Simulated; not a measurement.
# Calculated records

**Structural relaxation of B-doped (13,0) carbon nanotube bundle (104 atoms)**

The cell holds 104 atoms: 86 C and 18 B. Its edges and angles: a = 13.480 Å, b = 13.480 Å, c = 8.769 Å, α = 90.0°, β = 90.0°, γ = 120.0°. It derives from C (graphene). graphene sheet (a = 2.46 A) rolled into an (13,0) tube of diameter 10.18 A, 2 periods, hexagonal bundle with 3.3 A between walls, 18 C replaced by B at random; minimised with a classical potential (cell length normal to the plane free); then relaxed. The structure's axis is c.

- method: Kohn-Sham DFT, PBE+D3(BJ), PAW (set soft_2), plane waves
- program: unnamed code
- settings of one run: cutoff 420 eV, 1×1×2 k-mesh, Fermi-Dirac occupations, smearing width 0.025 eV, threads 4, repeats 1×1×1
- cost: 4 runs, 5.2 min in all on 4 threads of Arm Neoverse V2, shared host (the runs of this entry)
- notes: The program’s warnings: xc potential rough in thin density. 3 levels are partly filled, by over 2 % (on the run’s k-points): no clear gap opens at this level. Levels of broken or missing bonds inside a gap of the host would look the same.
- energy change in the relaxation: -76.84 meV/atom
- r.m.s. displacement: 0.309 Å
- largest displacement: 0.688 Å
- free energy per atom: -234.3450 eV/atom
- density: 1.477 g/cm³
- pressure: 1.055 GPa
- r.m.s. force component: 0.0055 eV/Å
- wall time of the 3 DFT runs: 5.2 min

Relaxation lowers the energy by 76.8 meV/atom and moves atoms by 0.31 Å r.m.s.; the r.m.s. force component goes from 2.1 to 0.0055 eV/Å, the pressure goes from 0.63 to 1.1 GPa. By the final cutoffs no bond was broken or made. From the first step to the last the energy fell by 7.991 eV, and the largest move was 0.69 Å (B80).

[Hosts, paths, dates, database ids (printed as entryN), source tags and the programs' standing remarks are cut or masked in the printed files.]
